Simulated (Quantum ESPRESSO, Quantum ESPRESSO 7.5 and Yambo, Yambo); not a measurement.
## Quasiparticle gap of SnS2 (1T monolayer) in Yambo

Wanted: ground state, empty states, screening and self-energy for SnS2 (1T monolayer).

Method: PBE and many-body steps on it, plane waves, in Quantum ESPRESSO 7.5 and Yambo 5.3.0.

Most raw output is cut from this account.

## 1. The structure

The cell holds 3 atoms: 1 Sn and 2 S. Cell: a = 3.623 Å, b = 3.623 Å, c = 15.000 Å, α = 90.0°, β = 90.0°, γ = 120.0°. It derives from  ([{'formula': 'SnS2', 'spacegroup': 164, 'source': 'prototype of the bulk crystal'}]). Vacuum lies along c.

The start is a generated structure, not a measured one.

## 2. Relaxation

This step: Quantum ESPRESSO 7.5; DFT, PBE, plane waves, norm-conserving pseudopotentials.

Gaps follow bond lengths, so the structure is brought to rest first.

The input, pw.in:

```
&control
  calculation = 'vc-relax'
  prefix = 'x'
  outdir = 'o'
  pseudo_dir = 'pseudo'
  forc_conv_thr = 4e-4
  nstep = 60
/
&system
  ibrav = 0
  nat = 3
  ntyp = 2
  ecutwfc = 82.8
  nbnd = 18
  force_symmorphic = .true.
  occupations = 'smearing'
  smearing = 'fd'
  degauss = 0.002
/
&electrons
  conv_thr = 1e-9
  electron_maxstep = 80
  mixing_beta = 0.5
/
&ions
/
&cell
  press_conv_thr = 0.3
  cell_dofree = '2Dxy'
/
ATOMIC_SPECIES
  Sn 118.71 Sn.upf
  S 32.06 S.upf
CELL_PARAMETERS angstrom
  3.6225534800 0.0000000000 0.0000000000
  -1.8112767400 3.1372233402 0.0000000000
  0.0000000000 0.0000000000 15.0000000000
ATOMIC_POSITIONS crystal
  Sn 0.0000000000 0.0000000000 0.5000000000
  S 0.3333333333 0.6666666667 0.5981320825
  S 0.6666666667 0.3333333333 0.4018679175
K_POINTS automatic
  9 9 1 0 0 0
```

On the command line:

```bash
> OMP_NUM_THREADS=1 mpirun -n 16 pw.x -nk 8 -in pw.in > pw.out
```

The job ended after 54 s (16 MPI ranks of AMD EPYC 7R43, shared host; peak memory 1.6 GiB).

The steps of the relaxation:

| step | energy less that of the first step (eV) | largest force (eV/Å) | volume (Å³) |
| --- | --- | --- | --- |
| 1 | 0.0000 | 0.4175 | 170.47 |
| 2 | -0.0179 | 0.2675 | 171.59 |
| 3 | -0.0310 | 0.1283 | 172.82 |
| 4 | -0.0415 | 0.0404 | 174.68 |
| 5 | -0.0444 | 0.1276 | 176.12 |
| 6 | -0.0455 | 0.1331 | 176.77 |
| 7 | -0.0469 | 0.1103 | 177.49 |
| 8 | -0.0483 | 0.0352 | 178.47 |
| 9 | -0.0484 | 0.0092 | 178.43 |
| 10 | -0.0484 | 0.0002 | 178.32 |
| 11 | -0.0485 | 0.0002 | 178.32 |

| cell as run | before | after | change |
| --- | --- | --- | --- |
| a (Å) | 3.623 | 3.705 | +2.3 % |
| b (Å) | 3.623 | 3.705 | +2.3 % |

The relaxed structure:

```cif
data_structure
_symmetry_space_group_name_H-M 'P 1'
_symmetry_Int_Tables_number 1
_cell_length_a 3.7050
_cell_length_b 3.7050
_cell_length_c 15.0000
_cell_angle_alpha 90.000
_cell_angle_beta 90.000
_cell_angle_gamma 120.000
_cell_volume 178.32
loop_
_atom_site_label
_atom_site_type_symbol
_atom_site_fract_x
_atom_site_fract_y
_atom_site_fract_z
_atom_site_occupancy
Sn1 Sn 0.00000 0.00000 0.50000 1
S2 S 0.33333 0.66667 0.59869 1
S3 S 0.66667 0.33333 0.40131 1
```

## 3. Ground state

The ground-state density comes first.

The input, pw.in:

```
&control
  calculation = 'scf'
  prefix = 'x'
  outdir = 'o'
  pseudo_dir = 'pseudo'
  tprnfor = .true.
  tstress = .true.
/
&system
  ibrav = 0
  nat = 3
  ntyp = 2
  ecutwfc = 84.0
  nbnd = 22
  force_symmorphic = .true.
/
&electrons
  conv_thr = 1e-10
  electron_maxstep = 80
  mixing_beta = 0.5
/
ATOMIC_SPECIES
  Sn 118.71 Sn.upf
  S 32.06 S.upf
CELL_PARAMETERS angstrom
  3.7049653955 0.0000000001 0.0000000000
  -1.8524826979 3.2085941525 0.0000000000
  0.0000000000 0.0000000000 15.0000000000
ATOMIC_POSITIONS crystal
  Sn 0.0000000000 0.0000000000 0.5000000000
  S 0.3333333333 0.6666666667 0.5986856619
  S 0.6666666667 0.3333333333 0.4013143381
K_POINTS automatic
  9 9 1 0 0 0
```

Wall time 11 s (16 MPI ranks); peak memory 1.5 GiB; 2.9 min of CPU time.

Numbers from this step:

| Property | Result |
| --- | --- |
| total energy | -6631.0029 eV |
| gap | 1.627 eV |
| k of the valence top | 0, 0.1111, 0 |
| k of the conduction bottom | 0, 0.4444, 0 |
| least direct gap | 1.844 eV |
| pressure | -0.595 GPa |

The gap is indirect, with the least direct gap 0.22 eV higher.

With these pseudopotential files and this cutoff the stress is not reliable, so the pressure is no result.

## 4. Bands along the symmetry lines

The cheap functional maps the bands first; the places of the edges decide which points the dearer methods must see.

The input, pw.in:

```
&control
  calculation = 'bands'
  prefix = 'x'
  outdir = 'o'
  pseudo_dir = 'pseudo'
/
&system
  ibrav = 0
  nat = 3
  ntyp = 2
  ecutwfc = 84.0
  nbnd = 23
  force_symmorphic = .true.
/
&electrons
  conv_thr = 1e-9
  electron_maxstep = 80
  diago_full_acc = .true.
  diago_thr_init = 5e-6
/
ATOMIC_SPECIES
  Sn 118.71 Sn.upf
  S 32.06 S.upf
CELL_PARAMETERS angstrom
  3.7049653955 0.0000000001 0.0000000000
  -1.8524826979 3.2085941525 0.0000000000
  0.0000000000 0.0000000000 15.0000000000
ATOMIC_POSITIONS crystal
  Sn 0.0000000000 0.0000000000 0.5000000000
  S 0.3333333333 0.6666666667 0.5986856619
  S 0.6666666667 0.3333333333 0.4013143381
K_POINTS crystal
  25
  0.00000000 0.00000000 0.00000000 1
  0.06250000 0.00000000 0.00000000 1
  0.12500000 0.00000000 0.00000000 1
  0.18750000 0.00000000 0.00000000 1
  0.25000000 0.00000000 0.00000000 1
  0.31250000 0.00000000 0.00000000 1
  0.37500000 0.00000000 0.00000000 1
  0.43750000 0.00000000 0.00000000 1
  0.50000000 0.00000000 0.00000000 1
  0.47916667 0.04166667 0.00000000 1
  0.45833333 0.08333333 0.00000000 1
  0.43750000 0.12500000 0.00000000 1
  0.41666666 0.16666666 0.00000000 1
  0.39583333 0.20833333 0.00000000 1
  0.37500000 0.25000000 0.00000000 1
  0.35416666 0.29166666 0.00000000 1
  0.33333333 0.33333333 0.00000000 1
  0.29166666 0.29166666 0.00000000 1
  0.25000000 0.25000000 0.00000000 1
  0.20833333 0.20833333 0.00000000 1
  0.16666666 0.16666666 0.00000000 1
  0.12500000 0.12500000 0.00000000 1
  0.08333333 0.08333333 0.00000000 1
  0.04166667 0.04166667 0.00000000 1
  0.00000000 0.00000000 0.00000000 1
```

On the command line:

```bash
> OMP_NUM_THREADS=1 mpirun -n 16 pw.x -nk 16 -in pw.in > pw.out
```

The job ended after 6.4 s (16 MPI ranks; peak memory 1.9 GiB).

Numbers from this step:

```yaml
gap: 1.564 eV
k_of_the_valence_top: 0.125, 0, 0
k_of_the_conduction_bottom: 0.5, 0, 0
least_direct_gap: 1.797 eV
```

The gap is 1.564 eV, −0.064 eV from the run before at this level.

The electronic bands at the labelled points (eV, zero at the top of the highest filled band):

| point | band 14 | band 15 | band 16 | band 17 | band 18 | band 19 | band 20 | band 21 |
| --- | --- | --- | --- | --- | --- | --- | --- | --- |
| Γ | -0.46 | -0.46 | -0.10 | -0.10 | 2.30 | 3.80 | 5.40 | 5.40 |
| halfway | -1.60 | -1.51 | -0.51 | -0.06 | 2.53 | 4.88 | 6.21 | 6.35 |
| M | -2.16 | -1.90 | -0.43 | -0.23 | 1.56 | 4.80 | 6.41 | 6.43 |
| halfway | -2.92 | -2.21 | -0.65 | -0.39 | 2.30 | 5.80 | 6.20 | 6.68 |
| K | -3.41 | -2.99 | -0.56 | -0.56 | 2.64 | 6.18 | 6.18 | 7.45 |
| halfway | -2.55 | -1.20 | -0.74 | -0.27 | 2.81 | 5.53 | 5.91 | 6.33 |
| Γ | -0.46 | -0.46 | -0.10 | -0.10 | 2.30 | 3.80 | 5.40 | 5.40 |

## 5. Empty states on the mesh, 6×6×1 mesh, 139 bands

The sums over transitions need many empty states on a uniform mesh; this step solves for them.

The input, pw.in:

```
&control
  calculation = 'nscf'
  prefix = 'x'
  outdir = 'o'
  pseudo_dir = 'pseudo'
/
&system
  ibrav = 0
  nat = 3
  ntyp = 2
  ecutwfc = 84.0
  nbnd = 139
  force_symmorphic = .true.
/
&electrons
  conv_thr = 1e-9
  electron_maxstep = 80
  diago_full_acc = .true.
  diago_thr_init = 5e-6
/
ATOMIC_SPECIES
  Sn 118.71 Sn.upf
  S 32.06 S.upf
CELL_PARAMETERS angstrom
  3.7049653955 0.0000000001 0.0000000000
  -1.8524826979 3.2085941525 0.0000000000
  0.0000000000 0.0000000000 15.0000000000
ATOMIC_POSITIONS crystal
  Sn 0.0000000000 0.0000000000 0.5000000000
  S 0.3333333333 0.6666666667 0.5986856619
  S 0.6666666667 0.3333333333 0.4013143381
K_POINTS automatic
  6 6 1 0 0 0
```

On the command line:

```bash
> OMP_NUM_THREADS=1 mpirun -n 16 pw.x -nk 4 -in pw.in > pw.out
```

It took 14 s on 16 MPI ranks; peak memory 1.7 GiB; 3.6 min of CPU time.

Numbers from this step:

```yaml
gap: 1.563 eV
k_of_the_valence_top: 0, 0.1667, 0
k_of_the_conduction_bottom: 0, -0.5, 0
least_direct_gap: 1.797 eV
k_points_computed: 7
lowest_point_of_the_top_converged_band_above_the_valence_top: 44.77 eV
```

On this mesh the gap is 1.563 eV.

## 6. Conversion and set-up

This step: Yambo 5.3.0; conversion and set-up on PBE, plane waves, norm-conserving pseudopotentials.

The states are converted to the many-body program's format and the q mesh is built.

On the command line:

```bash
> (cd o/x.save; p2y > p2y.log; mv SAVE ../..); yambo > setup.log
```

## 7. Screening and self-energy, 6×6×1 mesh, 139 bands, screening to 129.3 eV

G0W0 replaces the xc potential by the self-energy, built once from these orbitals. Only a window of levels is corrected, while the sums run over the empty bands that the input names.

This step: G0W0 on PBE, plane waves, norm-conserving pseudopotentials.

The input, gw1.in:

```
HF_and_locXC
gw0
dyson
ppa
em1d
rim_cut
rim_w
RandQpts= 3000000
RandGvec= 100 RL
CUTGeo= "slab z"
RandGvecW= 9 RL
EXXRLvcs= 84 Ry
VXCRLvcs= 336 Ry
Chimod= "HARTREE"
% BndsRnXp
 1 | 139 |
%
NGsBlkXp= 9.5 Ry
% LongDrXp
 1 | 1 | 0 |
%
% GbndRnge
 1 | 139 |
%
DysSolver= "n"
ExtendOut
PPAPntXp= 27.21138 eV
% QPkrange
 2 | 2 | 16 | 19 |
 4 | 4 | 16 | 19 |
 1 | 1 | 16 | 19 |
%
```

On the command line:

```bash
> OMP_NUM_THREADS=2 mpirun -n 8 yambo -F gw1.in -J gw1 -C gw1 > gw1.log
```

Hardware: 8 MPI ranks.

This step gave:

```yaml
g0w0_gap_on_the_points_computed: 3.100 eV
starting_gap_on_the_mesh: 1.563 eV
k_of_the_valence_top: 0, 0.1667, 0
k_of_the_conduction_bottom: 0, -0.5, 0
least_direct_g0w0_gap_on_the_computed_points: 3.379 eV
z_at_the_valence_top: 0.7545
z_at_the_conduction_bottom: 0.7817
```

The gap on the mesh goes from 1.56 eV to 3.10 eV, a correction of +1.54 eV. The start differs from the 1.63 eV found before because the two sample other k points.

Limits: finite bands, cutoff and mesh; no spin-orbit coupling. v1 is the top filled band, c1 the lowest empty one. Levels before and after the correction, in eV, zero at the valence-band top of each column:

|  | conduction bottom | valence top |
| --- | --- | --- |
| Kohn-Sham | 1.56 | 0.00 |
| G0W0 | 3.10 | 0.00 |

|  | level | energy (eV) |
| --- | --- | --- |
| Kohn-Sham | (0 0.167 0) v2 | -0.613 |
| Kohn-Sham | (0 0.167 0) v1 | 0.000 |
| Kohn-Sham | (0 0.167 0) c1 | 2.837 |
| Kohn-Sham | (0 0.167 0) c2 | 4.634 |
| Kohn-Sham | (0 -0.5 0) v2 | -0.429 |
| Kohn-Sham | (0 -0.5 0) v1 | -0.234 |
| Kohn-Sham | (0 -0.5 0) c1 | 1.563 |
| Kohn-Sham | (0 -0.5 0) c2 | 4.796 |
| G0W0 | (0 0.167 0) v2 | -0.832 |
| G0W0 | (0 0.167 0) v1 | 0.000 |
| G0W0 | (0 0.167 0) c1 | 4.477 |
| G0W0 | (0 0.167 0) c2 | 6.138 |
| G0W0 | (0 -0.5 0) v2 | -0.603 |
| G0W0 | (0 -0.5 0) v1 | -0.278 |
| G0W0 | (0 -0.5 0) c1 | 3.100 |
| G0W0 | (0 -0.5 0) c2 | 6.262 |

## 8. Where the time went

Times are wall times on the hardware named with each run, good to a factor of about two.

| step | time | memory (GiB) |
| --- | --- | --- |
| relaxation | 54 s | 1.6 |
| ground state | 11 s | 1.5 |
| bands along the symmetry lines | 6.4 s | 1.9 |
| empty states on the mesh | 14 s | 1.7 |

## 9. Outcome

```
PBE gap              : 1.56 eV, indirect
G0W0 gap on the mesh : 3.10 eV
GW settings          : 6×6×1 mesh, 139 bands, screening to 129.3 eV, Godby-Needs plasmon pole
known limits         : not at the basis limit; no spin-orbit coupling
```

In words: G0W0 moves the gap on the mesh from 1.56 eV to 3.10 eV (+1.54 eV), with Z of 0.75 and 0.78 at the edges. Only 3 of the mesh's irreducible points were corrected, so a valley elsewhere could overtake. The dearest step here is «screening and self-energy». Bands and cutoff are finite, so the gap is not at the basis limit. The miss can reach some tenths of an eV and take either sign; the mesh is an error of its own. In the G0W0 run levels were corrected at 3 k points alone, so a gap called «on the mesh» is the least over those, and an edge elsewhere would be missed. The many-body steps are scalar-relativistic: spin-orbit coupling is not in them.

[Paths, hosts, dates, memory and timing lines, banners, echoed tables and standing remarks are left out of the program output.]

[Logs are printed without paths, hosts, clocks, repeated set-up lines and the standing remarks that a program may print on its own settings, such as how far it seeks lower states.]

[Runs of the session that timed out or met a known fault of the program may be left out.]

[Hosts, paths, dates, database ids (printed as entryN), source tags and the programs' standing remarks are cut or masked in the printed files.]
